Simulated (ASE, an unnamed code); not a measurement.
# Molecular dynamics of rock-salt NbC, an end member of the NbC–TaC series (64 atoms), part 2 of 2

Aim: follow rock-salt NbC, an end member of the NbC–TaC series (64 atoms) for a short time with forces from DFT, then look at structure and electrons in the last frame.

unnamed code; Kohn-Sham DFT, PBE, PAW (set soft_2), plane waves.

So far. Step 2 (Dynamics at 300 K): Over the second half of 53 fs the temperature averages 331 K with swings of 19 K r.m.s. The conserved energy stays within 0.025 meV/atom, peak to peak. From first frame to last Nb has the largest mean square displacement, 0.018 Å² at the end; the farthest move is 0.26 Å. The run spans 0.05 ps, too short for its means to be equilibrium values.

### 4. Single point at the last frame

The last frame is solved again with fuller output, to read the electronic structure of a thermally displaced geometry.

Contents of input.yaml:

```yaml
crystal:
  lattice:
    - [8.94, 0.0, 0.0]
    - [0.0, 8.94, 0.0]
    - [0.0, 0.0, 8.94]
  atoms:
    - { symbol: Nb, position: [0.012, 0.01008, 0.01158] }
    - { symbol: C, position: [0.25253, 0.99653, 0.01341] }
    - { symbol: Nb, position: [0.99809, 0.24696, 0.24821] }
    - { symbol: C, position: [0.25403, 0.25537, 0.24099] }
    [... 54 atom lines left out ...]
    - { symbol: Nb, position: [0.49894, 0.74776, 0.73991] }
    - { symbol: C, position: [0.74365, 0.75261, 0.7594] }
    - { symbol: Nb, position: [0.73959, 0.49939, 0.74869] }
    - { symbol: C, position: [0.49406, 0.5077, 0.759] }
    - { symbol: Nb, position: [0.75911, 0.74356, 0.49988] }
    - { symbol: C, position: [0.50185, 0.74535, 0.49916] }
kpoints:
  mp_grid: { grid: [2, 2, 2] }
hamiltonian:
  xc: pbe
scf:
  occupations: { method: fermi_dirac, width: 0.025 }
output:
  forces: true
  stress: true
  populations: true
  dos:
    method: { smearing: { sigma: 0.1 } }
    de: 0.1
    projected: { site_lists: { C: [C], Nb: [Nb] } }
  eigenvalues: true
  write_density: true
  write_potential: true
  volumetric_format: npy
  elf: true
```

Run with:

```sh
$ dft run input.yaml --threads 8 --pin off --max-ram 15872MiB --backend cpu --events-out ev --progress --plain --runs-dir out
```

Numbers of over 12 decimals in the logs are rounded to 6 here.

The program printed:

```text
[...]
Crystal: 64 atoms, lattice volume = 714.517 Å³
Basis set: ecut = 420 eV, 13949 PW (Γ), exchange–correlation on 120×120×120 points (8 copies of the dense FFT grid, shifted against one another)
Bands: 336, of which v1, the nominal top of the filled ones, is band 272 counted from 1 (271 counted from 0)
Symmetry: 1 space group operations
[...]
k-points: 8
[...]
SCF iter   1: F=—  HF=-153734.006762 eV  |F-HF|=—  |Δ(HF+E_count)|=         —  Δρ=7.21e-3  dr2=5.11e-1  ethr=1.77e-3  ⟨swp⟩=5.1  Hψ=9628  notcnv=0  defer=227
[...]
SCF iter   7: F=-153733.897039 eV  HF=-153733.897039 eV  |F-HF|=2.09e-8  |Δ(HF+E_count)|=   5.61e-8  Δρ=1.95e-6  dr2=3.61e-8  ethr=1.84e-11  ⟨swp⟩=13.8  Hψ=18378  notcnv=0
SCF 1 converged in 7 iterations: F = -153733.897039 eV  dr2 = 3.61e-8
[...]
SCF converged after 7 iterations
Free energy (F): -153733.897039 eV
[...]
Internal energy: -153733.846107 eV  (E = F + TS)
E sigma→0 (E₀):  -153733.871573 eV
Entropy (-TS):   -0.050932 eV (-0.796 meV/atom)
Fermi energy:    18.542519 eV
[...]
--- Forces (eV/Å), atoms counted from 1 ---
  atom   1  Nb    -1.34269229    -0.83718656    -1.00030285
  atom   2  C      0.29217070     0.61615396    -2.10127129
  atom   3  Nb    -0.00873730    -0.22141818    -0.01498665
  atom   4  C     -0.16595692    -0.54204206     1.03073032
  atom   5  Nb    -0.81556670     0.10848643     1.43466696
  atom   6  C      0.07606795    -0.14773173    -0.23707739
  atom   7  Nb     0.07571084    -0.97780405    -0.06034993
  atom   8  C      0.39500399    -0.50005520     1.84368673
  atom   9  Nb    -0.45091750     0.40678368     0.22835379
  atom  10  C      0.21672067    -0.21318876     0.46161121
  atom  11  Nb     0.56026980     0.83128691     0.04312168
  atom  12  C     -0.84580909    -0.13068441     0.09155807
  atom  13  Nb     0.26398020    -0.23274467     0.16700898
  atom  14  C      0.10693394    -1.14829495     0.15797407
[...]
atom  63  Nb    -0.68184616    -0.41381950    -0.05630246
  atom  64  C     -0.16095769     0.52095413    -0.15976172
  max |Σ_I F_I| component: 1.61e-5 eV/Å
--- Stress (GPa, compression-positive) ---
        5.331867      -0.198294       0.154657
       -0.198294       6.142110      -0.134900
        0.154657      -0.134900       5.739129
  P = ⅓ Tr σ = 5.7377 GPa (57.377 kbar)
--- Band table (eV; the first three rows and the last of 8) ---
[...]
--- Löwdin populations: 64 sites ---
  site symbol       q [e]
     0     Nb     12.3303
     1      C      4.6211
     2     Nb     12.3315
[...]
63      C      4.6625
  spilling = 0.002790 (of n_electrons = 544.000000)
```

Wall time 41 s (8 threads of Arm Neoverse V2, shared host); peak memory 7.8 GiB; 5.3 min of CPU time.

The run gave:

```yaml
free_energy: -153733.8970 eV
free_energy_per_atom: -2402.0921 eV/atom
scf_cycles: 7
pressure: 5.738 GPa
r_m_s_force_component: 0.6919 eV/Å
longest_force: 2.209 eV/Å
fermi_energy: 18.54 eV
levels_partly_filled_by_over_2_per_cent: 20
spilling_of_the_projection: 0.00279
```

Length of the force by element:

```
element  coordination  atoms  mean length of the force (eV/Å)  spread  least  most
      C           all     32                             1.20   0.447  0.289  2.21
     Nb           all     32                            0.959   0.557  0.188  2.17
```

Löwdin charges by element (they lack the spilled electrons, 0.024 e an atom on average):

```
element  coordination  atoms  mean charge (e)  spread   least    most
      C           all     32           -0.647  0.0165  -0.678  -0.613
     Nb           all     32            0.695  0.0169   0.668   0.726
```

States in the cell by windows of 0.5 eV, zero at the Fermi level; the larger projections on atomic orbitals stand beside the total:

```
from (eV)  to (eV)  total  Nb d   C p
      -10     -9.5    1.1   0.0   0.0
     -9.5       -9    0.2   0.0   0.0
       -9     -7.5    0.0   0.0   0.0
     -7.5       -7    1.0   0.4   0.4
       -7     -6.5    5.8   2.6   2.4
     -6.5       -6    8.9   3.8   4.0
       -6     -5.5   16.2   6.8   7.4
     -5.5       -5   13.3   5.3   6.6
       -5     -4.5   23.8  10.6  11.6
     -4.5       -4   48.2  23.5  22.1
       -4     -3.5   34.6  17.6  15.6
     -3.5       -3   23.8  11.1  11.8
       -3     -2.5    8.9   4.9   3.7
     -2.5       -2    0.9   0.4   0.5
       -2     -1.5    7.5   4.0   3.3
     -1.5       -1    3.9   1.2   2.6
       -1     -0.5    9.6   6.6   2.8
     -0.5        0   18.2  10.4   6.9
        0      0.5    8.4   6.4   1.5
      0.5        1   10.1   8.8   1.0
        1      1.5   17.0  12.0   4.2
      1.5        2   27.8  22.0   4.5
```

Between -26 and -10 eV lie 63 more states.

The stored curve holds about 289 of the 544 electrons; the rest, give or take the few that broadening carries across the Fermi level, lie in deeper levels below its range.

The levels nearest the highest filled one (over half full), pooled over k-points and spins:

```
level less the highest filled one (eV)  occupation
                                -0.044        1.83
                               -0.0256        1.68
                               -0.0199        1.62
                                -0.018        1.59
                               -0.0078        1.45
                                     0        1.31
                                 0.022       0.883
                                0.0299       0.732
                                0.0373       0.601
                                0.0519       0.386
                                0.0699       0.209
                                0.0738       0.181
```

ELF in the ac plane at fractional y = 0.000, with atoms of Nb and C within 0.2 Å of it. It is the smooth field of the valence electrons, not physical close to the nuclei.

Ten even steps from '_' (0.08) to '@' (0.77), each cell a mean:
```
%%@@**--%%@@**%%@@--++@@**##@@::**@@==--@@##::++@@
##++::::**%%%%%%##--::**%%%%++..++%%@@@@@@**....++
::::::::::::::----::::::----::::::======--::..::::
%%##++::::****++::::++##%%%%##==..::==++--..::**%%
**@@##::**@@##@@**..##@@####@@**::**@@%%%%----@@%%
__##%%--####::####::##%%..::@@**--%%**::@@++==@@==
--%%%%--**@@##@@**::##@@++**@@**--%%##++@@++==@@**
@@@@##::::##%%**::..**@@@@@@@@++..++%%@@##::--%%@@
==----::..::::::..::::::------::::::::::....::--==
++--..::**##%%%%**::..++##**--..==######**==::..==
@@%%==--%%@@##@@%%--==@@##%%%%::**@@%%%%@@**::**@@
--%%**--@@++__++@@--**@@--==@@--**%%::::@@**--%%##
==@@**--@@##--##@@====@@##%%%%::##@@====@@**::%%%%
%%##--::##@@@@@@%%--..++####==::**@@@@@@@@**..==%%
--::..::--======--::::::--::::::--========--::..--
####++::__::==--....**%%@@%%##--..==****--..--**##
##@@%%--::%%@@@@**::%%@@**##@@==--@@%%%%%%::==@@%%
__**%%--++@@==++%%--%%##__--@@==++%%--==@@====%%--
==%%%%::++@@++**%%--##@@++##@@====%%%%%%%%::==@@**
%%%%**::::##%%%%++..**@@@@@@%%==..++####==..==%%%%
----::::::--====::::----------::....::::::..::----
##**::::##%%%%%%##==..--++==::..==**######==..::++
##@@**--%%%%++%%@@==--%%@@@@##::++@@%%##@@**::**@@
..####--%%**__==@@==++@@==++@@--**%%::..%%##::##%%
```
Columns run along a (8.9 Å), rows up along c (8.9 Å). Atoms in or near the plane, at fractional coordinates: Nb at (0.01, 0.01), C at (0.25, 0.01), Nb at (0.26, 0.24), C at (0.00, 0.25), Nb at (0.00, 0.49), C at (0.25, 0.50), Nb at (0.25, 0.76), C at (0.00, 0.75), Nb at (0.50, 0.00), C at (0.75, 0.00), Nb at (0.74, 0.26), C at (0.50, 0.26), Nb at (0.50, 0.51), C at (0.75, 0.50) and more.

Valence density in the ac plane at fractional y = 0.000, with atoms of Nb and C within 0.2 Å of it. It is the smooth field of the valence electrons, not physical close to the nuclei.

Ten even steps from '0' (0.2 e/Å³) to '9' (5.0 e/Å³), each cell a mean:
```
9730022210279951012310027
3200001000035420001100002
0000000000001100000000000
1000023200001100001210000
2100289720012210037851012
3211499940023320159982013
2210389720012210159972012
1100034200001100014530001
0000000000000000000100000
2100000000013310000000001
8510012100169840012210026
9830123210289961123310159
9830122210169841023310049
6410011100023310011110015
1000000000000000001100001
1000001100001100013310001
2100047630022210159941012
3210289961123310279961012
3200279951122210159941012
1100036520001100013310001
1000011100000000000000000
4210011100012100000000002
9830123210147730012210027
9941123210289961023320039
```
Columns run along a (8.9 Å), rows up along c (8.9 Å). Atoms in or near the plane, at fractional coordinates: Nb at (0.01, 0.01), C at (0.25, 0.01), Nb at (0.26, 0.24), C at (0.00, 0.25), Nb at (0.00, 0.49), C at (0.25, 0.50), Nb at (0.25, 0.76), C at (0.00, 0.75), Nb at (0.50, 0.00), C at (0.75, 0.00), Nb at (0.74, 0.26), C at (0.50, 0.26), Nb at (0.50, 0.51), C at (0.75, 0.50) and more.

Mean Löwdin charges: C -0.65, Nb +0.69 e. Within 0.4 eV of the Fermi level the largest share is Nb d (62 % of the projected weight).

A closer look about C2, which bears the longest force: 10 atoms, nearest first, numbered in the order of the input, with positions taken from that point.

```
atom      x      y      z  distance (Å)  bonds  Löwdin charge (e)     Fx     Fy  Fz (eV/Å)
  C2   0.00   0.00   0.00          0.00      6              -0.62   0.29   0.62      -2.10
 Nb5   0.09  -0.02   2.04          2.04      6               0.69  -0.82   0.11       1.43
 Nb1  -2.15   0.12  -0.02          2.15      6               0.67  -1.34  -0.84      -1.00
Nb23  -0.04  -2.20  -0.04          2.20      6               0.70   0.06  -0.82      -1.14
Nb33   2.24  -0.08  -0.15          2.25      6               0.69  -0.59   1.37       0.12
Nb13  -0.05   0.03  -2.28          2.28      6               0.67   0.26  -0.23       0.17
 Nb7  -0.04   2.34  -0.12          2.35      6               0.68   0.08  -0.98      -0.06
 C20  -0.09  -2.24   2.10          3.07      6              -0.62   0.55   0.93       0.74
  C4   0.01   2.31   2.03          3.08      6              -0.67  -0.17  -0.54       1.03
 C38   2.20   0.06   2.18          3.09      6              -0.65   0.63  -0.39      -0.55
```

The column of bonds counts only the pairs C-Nb within 2.81 Å; other neighbours, such as metal atoms beside each other in a compound, aren't counted, and periodic images can show an atom twice.

### 5. Another setting: accuracy = "medium"

Changed here: accuracy = "medium".

input.yaml, the sections that differ from step 4:

```yaml
output:
  forces: true
  stress: true
  populations: true
  dos:
    method: { smearing: { sigma: 0.08 } }
    de: 0.1
    projected: { site_lists: { C: [C], Nb: [Nb] } }
  eigenvalues: true
accuracy: medium
# crystal, kpoints, hamiltonian, scf: as in step 4
```

The program printed:

```text
[...]
Crystal: 64 atoms, lattice volume = 714.517 Å³
Basis set: ecut = 420 eV, 13949 PW (Γ), exchange–correlation on 120×120×120 points (8 copies of the dense FFT grid, shifted against one another)
Bands: 336, of which v1, the nominal top of the filled ones, is band 272 counted from 1 (271 counted from 0)
Symmetry: 1 space group operations
[...]
k-points: 8
[...]
SCF iter   1: F=—  HF=-153734.006762 eV  |F-HF|=—  |Δ(HF+E_count)|=         —  Δρ=7.21e-3  dr2=5.11e-1  ethr=1.77e-3  ⟨swp⟩=5.1  Hψ=9628  notcnv=0  defer=227
[...]
SCF iter   6: F=—  HF=-153733.897039 eV  |F-HF|=—  |Δ(HF+E_count)|=   5.02e-4  Δρ=1.07e-5  dr2=6.76e-7  ethr=3.73e-9  ⟨swp⟩=2.0  Hψ=4360  notcnv=0  defer=424
SCF iter   7: F=-153733.897039 eV  HF=-153733.897039 eV  |F-HF|=2.09e-8  |Δ(HF+E_count)|=   5.61e-8  Δρ=1.95e-6  dr2=3.62e-8  ethr=1.84e-11  ⟨swp⟩=9.8  Hψ=10707  notcnv=0
SCF 1 converged in 7 iterations: F = -153733.897039 eV  dr2 = 3.62e-8
[...]
SCF converged after 7 iterations
Free energy (F): -153733.897039 eV
[...]
Internal energy: -153733.846107 eV  (E = F + TS)
E sigma→0 (E₀):  -153733.871573 eV
Entropy (-TS):   -0.050932 eV (-0.796 meV/atom)
Fermi energy:    18.542519 eV
[...]
Σ components = -153733.897039   (vs F -153733.897039, Δ=0.00e0)
--- Forces (eV/Å), atoms counted from 1 ---
  atom   1  Nb    -1.34269271    -0.83718539    -1.00030380
  atom   2  C      0.29217111     0.61615411    -2.10127114
  atom   3  Nb    -0.00873780    -0.22141944    -0.01498762
  atom   4  C     -0.16595679    -0.54204228     1.03073025
[...]
atom  64  C     -0.16095775     0.52095402    -0.15976212
  max |Σ_I F_I| component: 1.66e-5 eV/Å
--- Stress (GPa, compression-positive) ---
        5.331867      -0.198294       0.154658
       -0.198295       6.142110      -0.134900
        0.154658      -0.134900       5.739128
  P = ⅓ Tr σ = 5.7377 GPa (57.377 kbar)
--- Band table (eV; the first three rows and the last of 8) ---
[...]
--- Löwdin populations: 64 sites ---
  site symbol       q [e]
     0     Nb     12.3303
     1      C      4.6211
     2     Nb     12.3315
[...]
63      C      4.6625
  spilling = 0.002790 (of n_electrons = 544.000000)
```

Wall time 38 s (8 threads); peak memory 7.8 GiB; 4.9 min of CPU time.

Geometry and reference: those of the single point at the last frame.

Forces differ from those of the single point at the last frame by 0.001 meV/Å r.m.s., 1.0e-4 % of their size. The change had no effect here: energy, forces and cycles are those of the reference.

### 6. What came out

```json
{"mean temperature, second half": "331.5 K", "temperature swing, second half": "18.82 K", "slope of the conserved energy against time, by least squares": "-0.1521 meV/atom/ps", "free energy per atom": "-2402.0921 eV/atom", "density": "7.803 g/cm³", "pressure": "5.738 GPa", "r.m.s. force component": "0.6919 eV/Å", "wall time of the 3 DFT runs": "2.8 min"}
```

**Reading.** Over the second half of 53 fs the temperature averages 331 K with swings of 19 K r.m.s. The conserved energy stays within 0.025 meV/atom, peak to peak. The run spans 0.05 ps, too short for its means to be equilibrium values. With the cutoffs above, all C atoms have 6 and all Nb atoms have 6 bonded neighbours. 20 levels are partly filled, by over 2 % (on the run's k-points): no clear gap opens at this level.

What to keep in mind: The dynamics ran on a 1×1×1 mesh and the single point on 2×2×2, so their forces and energies differ by that too. The pressure of 5.7 GPa is that of one thermal frame at a volume set beforehand, without the kinetic term.

[Logs are printed without paths, hosts, clocks, repeated set-up lines and the standing remarks that a program may print on its own settings, such as how far it seeks lower states.]

[Hosts, paths, dates, database ids (printed as entryN), source tags and the programs' standing remarks are cut or masked in the printed files.]
